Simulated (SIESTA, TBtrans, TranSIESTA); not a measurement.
# Transport through K chain with two Al atoms in line, part 2 of 5

Wanted: T(E) and the current-voltage curve of K chain with two Al atoms in line. The current runs along the third cell vector; the first and last atoms are layers of the leads.

SIESTA 5.4.2, TranSIESTA 5.4.2 and TBtrans 5.4.2; PBEsol, numerical atomic orbitals (DZP), PseudoDojo norm-conserving files converted to PSML; Green functions with half-infinite leads (the session's first sound run).

So far. Step 2 (The electrode): SIESTA lists orbital radii in bohr. The longest on the lead's atoms, 10.01 bohr, is 5.30 Å, so two such orbitals overlap up to 10.60 Å; the nearest atoms of layers two apart are 12.30 Å apart. The projectors of the pseudopotentials let the Hamiltonian reach a little farther than the overlap. Step 3 (The junction at zero bias, case first run): The open region is not held to a fixed charge; it ends 0.0097 electron over neutrality, which is small.

## 4. T(E) at 0 V, case first run

This step: PBEsol, numerical atomic orbitals (DZP), PseudoDojo norm-conserving files converted to PSML; open system by non-equilibrium Green functions (TBtrans 5.4.2).

T(E) comes from the Green function of the saved Hamiltonian with both leads attached, energy by energy.

Input file TBT.fdf:

```
TS.Voltage 0 eV
%block TBT.k
  1 0 0 0.0
  0 1 0 0.0
  0 0 1 0.0
%endblock TBT.k
%block TBT.Contour.line
  from -2.0125 eV to 2.0125 eV
  delta 0.025 eV
  method mid-rule
%endblock TBT.Contour.line
TBT.T.Bulk true
TBT.DOS.Gf true
TBT.T.Eig 3
TBT.Elecs.Eta 0.0001 eV
TBT.DOS.A true
TBT.Current.Orb true
%include DEV.fdf
```

Started as:

```bash
$ OMP_NUM_THREADS=1 mpirun -n 4 tbtrans TBT.fdf > main.tbt0.out
```

What it wrote:

```text
[set-up: chosen lines alone; mixer, timer, moment and ruler lines and repeats of a warning are left out throughout]
                           *  WELCOME TO TBtrans  *
reinit: Reading from file TBT.fdf
reinit: System Label: DEV
tbt: Number of transport k-points = 1
tbt: Electronic temperature (reference)             =  300.0000 K
tbt: No applied bias
tbt:           >> Electrodes <<
tbt: >> Left
tbt:   Chemical shift                               =    0.000000 eV
tbt:   Electronic temperature                       =  300.000000 K
tbt:   Electrode self-energy imaginary Eta          =  0.1000E-03 eV
tbt: >> Right
tbt:   Chemical shift                               =    0.000000 eV
tbt:   Electronic temperature                       =  300.000000 K
tbt:   Electrode self-energy imaginary Eta          =  0.1000E-03 eV
ts:              >> TBtrans contour <<
 Left principal cell is perfect!
 Right principal cell is perfect!
Region (6): [A]-device
  [ 3 -- 8 ]
  [ 1 -- 2 ]
  [ 3 -- 4 ]
  [ 9 -- 10 ]
  [ 7 -- 8 ]
Region (4): [TRI] device region
tbt: [memory] sum of electrode and sparse: 235.984 kB
tbt: Estimated file size of DEV.TBT.nc: 2.021 MB
[...]
Currents (ensure entire Fermi function window):
Left -> Right, V [V] / I [A]:  0.00000     V /  0.00000     A
Left -> Right, V [V] / P [W]:  0.00000     V /  0.00000     W
```

It took 0.68 s on 4 MPI ranks of Arm Neoverse V2, shared host; peak memory 0.18 GiB.

This step gave:

| Quantity | Value |
| --- | --- |
| transmission at the Fermi level | 0.6388 |
| open channels of the lead | 0.9996 |
| conductance | 0.6382 G₀ |
| thermopower | 9.913 μV/K |

One spin; set to 0 where a lead has no channel. The transmission by energy, zero at the Fermi level:

energy (eV), transmission and a bar:
```
   -2.000       0.00 
   -1.800       0.00 
   -1.600       0.00 
   -1.400       0.00 
   -1.200       0.00 
   -1.000       0.00 
   -0.800       0.00 
   -0.600       0.96 ###############
   -0.575       1.00 ###############
   -0.400       0.89 ##############
   -0.200       0.79 ############
    0.000       0.64 ##########
    0.200       0.47 #######
    0.400       0.34 #####
    0.600       0.27 ####
    0.800       0.22 ###
    1.000       0.19 ###
    1.200       0.16 ##
    1.400       0.12 ##
    1.600       1.08 ################
    1.675       1.98 ##############################
    1.800       1.32 ####################
    2.000       0.84 #############
```

Mulliken DOS an atom, one spin over height of the atomic layer and energy from the Fermi level.

log10 of the mean of each cell in states/eV; the least values stand at a floor. Values, 12 rows by 6 columns:
```
 0.1 -0.2  0.0  0.0 -0.2  0.1
 0.1  0.0 -0.1 -0.1  0.0  0.1
-0.7 -0.6 -1.3 -1.3 -0.6 -0.7
-0.9 -0.5 -1.2 -1.2 -0.5 -0.9
-0.7 -0.5 -1.0 -1.0 -0.5 -0.7
-0.4 -0.5 -0.8 -0.8 -0.5 -0.4
-0.3 -0.5 -0.6 -0.6 -0.5 -0.3
-0.1 -0.2 -0.3 -0.3 -0.2 -0.1
-4.0 -4.4 -4.5 -4.5 -4.4 -4.0
-4.4 -5.5 -5.3 -5.3 -5.5 -4.4
-4.4 -5.5 -5.4 -5.4 -5.5 -4.4
-4.5 -5.5 -5.4 -5.4 -5.5 -4.5
```
Columns: height of the atomic layer (Å) from 10.2 to 27.2 (not evenly spaced); rows upwards: energy from the Fermi level (eV) from -2 to 2.

One spin. The open channels of the lead by energy, zero at the Fermi level:

energy (eV), open channels of the lead and a bar:
```
   -0.700       0.00 
   -0.600       1.00 ###############
   -0.500       1.00 ###############
   -0.400       1.00 ###############
   -0.300       1.00 ###############
   -0.200       1.00 ###############
   -0.100       1.00 ###############
    0.000       1.00 ###############
    0.100       1.00 ###############
    0.200       1.00 ###############
    0.300       1.00 ###############
    0.400       1.00 ###############
    0.500       1.00 ###############
    0.600       1.00 ###############
    0.700       1.00 ###############
    0.800       1.00 ###############
    0.900       1.00 ###############
    1.000       1.00 ###############
    1.100       1.00 ###############
    1.200       1.00 ###############
    1.300       1.00 ###############
    1.400       1.00 ###############
    1.500       1.00 ###############
    1.600       2.00 ##############################
    1.700       2.00 ##############################
    1.800       2.00 ##############################
    1.900       2.00 ##############################
    2.000       2.00 ##############################
```

The density of states, device has structure finer than the step of the table below, so its rows give means over 0.1 eV, whole bins alone (the curve runs from -2 to 2 eV). Peaks (eV: height): -0.62: 9.19, 1.62: 15.8.

One spin; device region. Density of states, device against energy, zero at the Fermi level; means over each step:

```
energy (eV)  density of states, device (states/eV)
       -0.8                                 2.3e-4
       -0.7                                0.00457
       -0.6                                   6.12
       -0.5                                   3.43
       -0.4                                   2.50
       -0.3                                   2.26
       -0.2                                   2.17
       -0.1                                   2.10
        0.0                                   2.02
        0.1                                   1.84
        0.2                                   1.65
        0.3                                   1.47
        0.4                                   1.30
        0.5                                   1.17
        0.6                                   1.07
        0.7                                   1.00
        0.8                                  0.970
        0.9                                  0.962
        1.0                                  0.972
        1.1                                  0.991
        1.2                                   1.01
        1.3                                   1.00
        1.4                                  0.951
        1.5                                   1.43
        1.6                                   13.0
        1.7                                   9.47
        1.8                                   5.71
        1.9                                   4.92
```

The eigenchannel transmission by energy, zero at the Fermi level:

```csv
energy (eV),channel 1,channel 2,channel 3
-0.800,9.6e-11,5.3e-13,0
-0.600,0.957,1.7e-12,0
-0.400,0.892,1.7e-12,0
-0.200,0.793,1.7e-12,0
0.000,0.639,1.7e-12,0
0.200,0.468,1.7e-12,0
0.400,0.342,1.7e-12,0
0.600,0.265,1.6e-12,0
0.800,0.221,1.6e-12,0
1.000,0.193,1.5e-12,0
1.200,0.164,1.5e-12,3.3e-14
1.400,0.115,1.4e-11,1.4e-11
1.600,0.538,0.538,7.5e-7
1.800,0.659,0.659,9.2e-9
2.000,0.420,0.420,2.0e-7
```

The conductance is 0.638 G0. At the Fermi level one eigenchannel carries it, with T = 0.64. By hand: With G0 = 2e²/h = 77.48 µS, G = 0.638 × 77.48 µS = 49.4 µS, a resistance of 20.2 kΩ. Mott's formula S = −(π²k²T/3e) d ln T/dE has the factor 7.33 µV/K × eV at 300 K; T(−0.05 eV) = 0.6820 and T(+0.05 eV) = 0.5945 give a slope of -1.37 per eV and S ≈ 10.1 µV/K, against 9.91 from the full integral. The shot noise follows from the channels: F = ΣT(1 − T)/ΣT = 0.231 / 0.639 = 0.36.

## 5. Self-consistent junction under bias, bias 0.25 V

This step: PBEsol, numerical atomic orbitals (DZP), PseudoDojo norm-conserving files converted to PSML; open system by non-equilibrium Green functions (TranSIESTA 5.4.2).

The lower lead's level is set to +0.125 eV and the upper one's to -0.125 eV. The run starts from the density of the voltage before, since a large jump in bias often fails to converge.

Input file DEV.fdf:

```
SystemLabel DEV
NumberOfAtoms 10
NumberOfSpecies 2
%block ChemicalSpeciesLabel
  1 19 K
  2 13 Al
%endblock ChemicalSpeciesLabel
LatticeConstant 1.0 Ang
%block LatticeVectors
  9.000000 0.000000 0.000000
  0.000000 9.000000 0.000000
  0.000000 0.000000 37.457800
%endblock LatticeVectors
AtomicCoordinatesFormat Ang
%block AtomicCoordinatesAndAtomicSpecies
  4.500000 4.500000 2.050000 1
  4.500000 4.500000 6.150000 1
  4.500000 4.500000 10.250000 1
  4.500000 4.500000 14.350000 1
  4.500000 4.500000 17.528900 2
  4.500000 4.500000 19.928900 2
  4.500000 4.500000 23.107800 1
  4.500000 4.500000 27.207800 1
  4.500000 4.500000 31.307800 1
  4.500000 4.500000 35.407800 1
%endblock AtomicCoordinatesAndAtomicSpecies
XC.Functional GGA
XC.Authors PBEsol
PAO.BasisSize DZP
PAO.EnergyShift 0.01 Ry
PAO.SplitNorm 0.15
Mesh.Cutoff 300 Ry
ElectronicTemperature 300 K
Spin non-polarized
MaxSCFIterations 120
SCF.MustConverge true
SCF.DM.Tolerance 0.002
SCF.H.Tolerance 0.03 eV
TS.SCF.DM.Tolerance 0.0001
TS.SCF.H.Tolerance 3.675e-04 Ry
SCF.Mixer.Method Pulay
SCF.Mixer.Weight 0.1
SCF.Mixer.History 4
WriteMullikenPop 1
%block kgrid.MonkhorstPack
  1 0 0 0.0
  0 1 0 0.0
  0 0 5 0.0
%endblock kgrid.MonkhorstPack
%block TS.Elecs
  Left
  Right
%endblock TS.Elecs
%block TS.Elec.Left
  HS ELEC.TSHS
  DM-init bulk
  chemical-potential Left
  semi-inf-direction -A3
  electrode-position 1
  bulk true
  Eta 0.0001 eV
  Out-of-core true
  tbt.Out-of-core false
%endblock TS.Elec.Left
%block TS.Elec.Right
  HS ELEC.TSHS
  DM-init bulk
  chemical-potential Right
  semi-inf-direction +A3
  electrode-position end -1
  bulk true
  Eta 0.0001 eV
  Out-of-core true
  tbt.Out-of-core false
%endblock TS.Elec.Right
%block TS.ChemPots
  Left
  Right
%endblock TS.ChemPots
%block TS.ChemPot.Left
  mu V/2
  contour.eq
    begin
      C-Left
      T-Left
    end
%endblock TS.ChemPot.Left
%block TS.Contour.C-Left
  part circle
  from -60.0 eV + V/2 to -10 kT + V/2
  points 40
  method g-legendre
%endblock TS.Contour.C-Left
%block TS.Contour.T-Left
  part tail
  from prev to inf
  points 10
  method g-fermi
%endblock TS.Contour.T-Left
%block TS.ChemPot.Right
  mu -V/2
  contour.eq
    begin
      C-Right
      T-Right
    end
%endblock TS.ChemPot.Right
%block TS.Contour.C-Right
  part circle
  from -60.0 eV - V/2 to -10 kT - V/2
  points 40
  method g-legendre
%endblock TS.Contour.C-Right
%block TS.Contour.T-Right
  part tail
  from prev to inf
  points 10
  method g-fermi
%endblock TS.Contour.T-Right
TS.Elecs.Neglect.Principal true
TS.Contours.Eq.Pole 2.5 eV
%block TS.Contours.nEq
  neq
%endblock TS.Contours.nEq
%block TS.Contour.nEq.neq
  part line
  from -|V|/2 - 5 kT to |V|/2 + 5 kT
  delta 0.02 eV
  method mid-rule
%endblock TS.Contour.nEq.neq
SaveElectrostaticPotential true
DM.UseSaveDM true
SolutionMethod transiesta
TS.Voltage 0.25 eV
TS.SCF.dQ.Converge false
TS.Contours.nEq.Eta 0.005 eV
```

Started as:

```bash
$ OMP_NUM_THREADS=1 mpirun -n 4 siesta DEV.fdf > main.scf0.25.out
```

What it wrote:

```text
[set-up: chosen lines alone; mixer, timer, moment and ruler lines and repeats of a warning are left out throughout]
                           *  WELCOME TO SIESTA  *
reinit: Reading from file DEV.fdf
reinit: System Label: DEV
Semicore shell(s) with  8 electrons included in the valence for K
# WARNING: This information might be incomplete!
siesta: System type = bulk
initatomlists: Number of atoms, orbitals, and projectors:     10    98   180
redata: Spin configuration                          = none
redata: Mesh Cutoff                                 =   300.0000 Ry
redata: Max. number of SCF Iter                     =      120
Total number of electrons:    78.000000
siesta: k-grid: Number of k-points = 3
ts: Voltage                                         =    0.2500 Volts
ts: Electronic temperature                          =  300.000000 K
ts: Solution method                                 =    BTD
ts:           >> Electrodes <<
ts: >> Left
ts:   Semi-infinite direction for electrode         = negative wrt. E3
ts:   Chemical shift                                =    0.125000 eV
ts:   Electronic temperature                        =  300.000000 K
ts:   Bulk H, S in electrode region                 =    T
ts: >> Right
ts:   Semi-infinite direction for electrode         = positive wrt. E3
ts:   Chemical shift                                =   -0.125000 eV
ts:   Electronic temperature                        =  300.000000 K
ts:   Bulk H, S in electrode region                 =    T
ts:            >> Residual contour <<
ts:    Number of poles                              =   16
ts:    Number of poles                              =   16
ts:          >> Equilibrium contour <<
ts:         >> non-Equilibrium contour <<
 Left principal cell is perfect!
 Right principal cell is perfect!
Attempting to read DM, EDM from TSDE file... Succeeded...
                     *  WELCOME TO TRANSIESTA  *
InitMesh: MESH = 96 x 96 x 400 = 3686400
InitMesh: Mesh cutoff (required, used) =   300.000   314.456 Ry
[...]
transiesta: Charge distribution, target =     78.00000
Total charge                  [Q]  :     78.00947
Device                        [D]  :     41.73533
Left                          [E1] :    17.72262
Left                 / device [C1] :     0.27576
Right                         [E2] :    17.72262
Right                / device [C2] :     0.27576
Other                         [O]  :      0.27738
Excess charge                [dQ]  :  9.46722E-03
ts-q:         D        E1        C1        E2        C2         dQ
ts-q:    43.529    17.723     0.263    17.723     0.261  0.178E+01
[...]
iscf     Eharris(eV)        E_KS(eV)     FreeEng(eV)     dDmax    Ef(eV) dHmax(eV)
ts-scf:    1    -8182.534734    -8212.028158    -8212.028158  0.313830 -2.353360 20.085025
ts-q:    36.384    17.723    -0.439    17.723    -0.457 -0.679E+01
ts-scf:    2    -7907.627570    -8163.070717    -8163.070717  0.706704 -2.353360 39.664891
ts-q:    38.962    17.723     0.260    17.723     0.305 -0.275E+01
ts-scf:    3    -8245.422526    -8187.838380    -8187.838380  0.733231 -2.353360 30.932915
ts-q:    39.788    17.723     0.262    17.723     0.276 -0.195E+01
ts-scf:    4    -8218.796979    -8201.722833    -8201.722833  0.130039 -2.353360 21.852424
ts-q:    42.235    17.723     0.260    17.723     0.279  0.497E+00
ts-scf:    5    -8212.751944    -8219.508326    -8219.508326  0.377168 -2.353360  5.401984
ts-q:    41.110    17.723     0.260    17.723     0.278 -0.628E+00
ts-scf:    6    -8206.590836    -8216.328776    -8216.328776  0.183703 -2.353360  6.996404
ts-q:    41.223    17.723     0.260    17.723     0.280 -0.514E+00
ts-scf:    7    -8217.897221    -8217.038106    -8217.038106  0.018526 -2.353360  5.757584
ts-q:    41.956    17.723     0.259    17.723     0.281  0.219E+00
ts-scf:    8    -8219.488138    -8219.482416    -8219.482416  0.119096 -2.353360  2.375547
ts-q:    41.710    17.723     0.259    17.723     0.281 -0.264E-01
ts-scf:    9    -8218.463985    -8219.071465    -8219.071465  0.040159 -2.353360  0.293148
ts-q:    41.734    17.723     0.259    17.723     0.281 -0.301E-02
ts-scf:   10    -8219.184573    -8219.129450    -8219.129450  0.003525 -2.353360  0.071161
ts-q:    41.746    17.723     0.259    17.723     0.281  0.982E-02
ts-scf:   11    -8219.182854    -8219.157054    -8219.157054  0.002161 -2.353360  0.063696
ts-q:    41.747    17.723     0.259    17.723     0.281  0.104E-01
ts-scf:   12    -8219.146725    -8219.151923    -8219.151923  0.000826 -2.353360  0.068659
ts-q:    41.743    17.723     0.259    17.723     0.281  0.552E-02
ts-scf:   13    -8219.112127    -8219.131836    -8219.131836  0.001113 -2.353360  0.017260
ts-q:    41.744    17.723     0.259    17.723     0.281  0.674E-02
ts-scf:   14    -8219.133555    -8219.132754    -8219.132754  0.000319 -2.353360  0.029727
ts-q:    41.743    17.723     0.259    17.723     0.281  0.606E-02
ts-scf:   15    -8219.126818    -8219.129760    -8219.129760  0.000257 -2.353360  0.022682
ts-q:    41.743    17.723     0.259    17.723     0.281  0.588E-02
ts-scf:   16    -8219.126882    -8219.128309    -8219.128309  0.000119 -2.353360  0.020203
ts-q:    41.743    17.723     0.259    17.723     0.281  0.571E-02
ts-scf:   17    -8219.127575    -8219.127932    -8219.127932  0.000051 -2.353360  0.018161
ts-q:    41.741    17.723     0.259    17.723     0.281  0.396E-02
ts-scf:   18    -8219.121639    -8219.124716    -8219.124716  0.000405 -2.353360  0.002053
ts-q:    41.741    17.723     0.259    17.723     0.281  0.416E-02
ts-scf:   19    -8219.126338    -8219.125535    -8219.125535  0.000056 -2.353360  0.000759
SCF Convergence by DM+H criterion
max |DM_out - DM_in|         :     0.0000563297
max |H_out - H_in|      (eV) :     0.0007588143
     Q(TS) - Q(dev)          :     0.0041591317
SCF cycle converged after 19 iterations
[...]
siesta: E_KS(eV) =            -6639.6894
[...]
Max    0.934292    constrained
[...]
Max    0.934292    constrained
[...]
transiesta: Charge distribution, target =     78.00000
Total charge                  [Q]  :     78.00416
Device                        [D]  :     41.74143
Left                          [E1] :    17.72262
Left                 / device [C1] :     0.25920
Right                         [E2] :    17.72262
Right                / device [C2] :     0.28091
Other                         [O]  :      0.27738
Excess charge                [dQ]  :  4.15913E-03
[...]
siesta: Final energy (eV):
siesta:  Band Struct. =   -1475.292958
siesta:       Kinetic =    2276.834982
siesta:       Hartree =    3731.274201
siesta:         Edftu =       0.000000
siesta:       Eso     =       0.000000
siesta:    Ext. field =       0.000000
siesta:         Exch. =   -1309.201730
siesta:         Corr. =    -109.891174
siesta:     Bulk bias =       0.000000
siesta:   Exch.-corr. =   -1419.092903
siesta:  Ion-electron =   -9899.513807
siesta:       Ion-ion =   -1329.191838
siesta:       Ekinion =       0.000000
siesta: D3 dispersion =       0.000000
siesta:         Total =   -6639.689365
ts:         E-dN  =       0.113997
ts:     Band Stru =    -751.686167
ts:       Kinetic =    1158.757227
ts:      Ion-elec =  -10360.872223
ts:         Total =   -8219.125535
siesta:         Fermi =      -2.353360
siesta: Atomic forces (eV/Ang):
siesta:      1   -0.000000   -0.000000   -0.043137
siesta:      2   -0.000000    0.000000    0.078936
siesta:      3   -0.000000    0.000000   -0.083789
siesta:      4   -0.000000   -0.000000   -0.158646
siesta:      5    0.000000   -0.000000   -0.924419
siesta:      6   -0.000000    0.000000    0.934292
siesta:      7    0.000000   -0.000000    0.145462
siesta:      8    0.000000   -0.000000   -0.059434
siesta:      9   -0.000000    0.000000    0.086139
siesta:     10   -0.000000   -0.000000    0.008773
siesta: ----------------------------------------
siesta:    Tot   -0.000000   -0.000000   -0.015821
[...]
WARNING: BASIS_ENTHALPY and BASIS_HARRIS_ENTHALPY files are deprecated. They will be removed in future releases.
[...]
Mulliken Atomic Populations:
Atom #   charge [q] valence [e]  Species
     1     0.000296    8.999704  K
     2     0.008794    8.991206  K
     3    -0.061595    9.061595  K
     4     0.082119    8.917881  K
     5    -0.030017    3.030017  Al
     6    -0.033392    3.033392  Al
     7     0.080216    8.919784  K
     8    -0.048813    9.048813  K
     9    -0.002165    9.002165  K
    10     0.000398    8.999602  K
--------------------
 Total    -0.004159
dhscf: Vacuum level (max, mean) =    0.864112    0.221608 eV
[...]
Job completed
Job completed
```

It took 25 s on 4 MPI ranks; peak memory 1.3 GiB.

Numbers from this step:

```
excess charge of the open region : 0.00416 e
```

Electrostatic, mean over the points within 1.5 Å of the atoms' projections. Table of potential energy less that at 0 V, bias 0.25 V by z:

| z (Å) | potential energy less that at 0 V, bias 0.25 V (eV) |
| --- | --- |
| 0 | 0.125 |
| 2 | 0.117 |
| 4 | 0.107 |
| 6 | 0.101 |
| 8 | 0.0691 |
| 10 | 0.0706 |
| 12 | 0.0683 |
| 14 | 0.0220 |
| 16 | -5.8e-4 |
| 18 | 0.146 |
| 20 | 0.153 |
| 22 | 0.00188 |
| 24 | -0.00481 |
| 26 | -0.0836 |
| 28 | -0.115 |
| 30 | -0.114 |
| 32 | -0.113 |
| 34 | -0.115 |
| 36 | -0.120 |

The open region is not held to a fixed charge; it ends 0.0042 electron over neutrality, which is small.

(Part 2 of 5 ends here.)

[Logs are printed without paths, hosts, clocks, repeated set-up lines and the standing remarks that a program may print on its own settings, such as how far it seeks lower states.]

[Hosts, paths, dates, database ids (printed as entryN), source tags and the programs' standing remarks are cut or masked in the printed files.]

[The hand estimate by Mott's formula is printed only where it lies within 25 % of the full integral.]
